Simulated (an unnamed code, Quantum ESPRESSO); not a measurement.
# 1T-SnSSe, 1 layer: the dipole at a withheld member of a series

**Set-up.** Quantum ESPRESSO 7.5, PBE, PseudoDojo fully relativistic norm-conserving. Cell and atoms are relaxed without a field with a D3(BJ) correction and then held. Sawtooth field with dipole correction, 17 Å of vacuum in the starting cell, Fermi-Dirac smearing of 0.002 Ry; bands along a path at each field. Spin-orbit coupling with fully relativistic files. The series steps the field along the normal.

| field along the normal | dipole (e Å) |
| --- | --- |
| 0 V/Å | −0.0214 |
| 0.1 V/Å | 0.0122 |
| 0.2 V/Å | 0.0459 |
| 0.3 V/Å | 0.0795 |

To predict: What is the dipole at 0.4 V/Å?

By hand: The rows at 0.2 V/Å and 0.3 V/Å give a slope of (0.0795 − (0.0459))/(0.3 − (0.2)) = 0.336, so a straight line gives 0.1131 e Å. A parabola through these and the row at 0.1 V/Å gives 0.1130 e Å.

**The withheld run.** 0.1134 e Å. The line misses by −0.0003 and the parabola by −0.0004 e Å. Both misses are under 5 % of the step from the nearer row.

Caveats: Ions are held; semilocal gaps are too small; in strong fields empty levels can belong to the vacuum; one stacking. Members without a usable value, or on the other side of zero field or charge, are not listed.

Measured cost of this study's runs, whether or not they are used above (SnSeS, 3 atoms), all on 4 MPI ranks of Arm Neoverse V1, shared host:

| program | run | level | k-mesh | cutoff | runs | wall time |
| --- | --- | --- | --- | --- | --- | --- |
| Quantum ESPRESSO's pw.x | SCF | PBE, spin-orbit | 6×6×1 | 78 Ry | 7 | 2.6 to 3.2 min each |
| Quantum ESPRESSO's pp.x | post-processing | PBE | – | – | 7 | 1 s each |
| Quantum ESPRESSO's pw.x | bands at fixed density | PBE, spin-orbit | – | 78 Ry | 7 | 2.6 to 2.7 min each |

Each time is that of one step. Some steps read the files of earlier runs, which need not all be listed here.
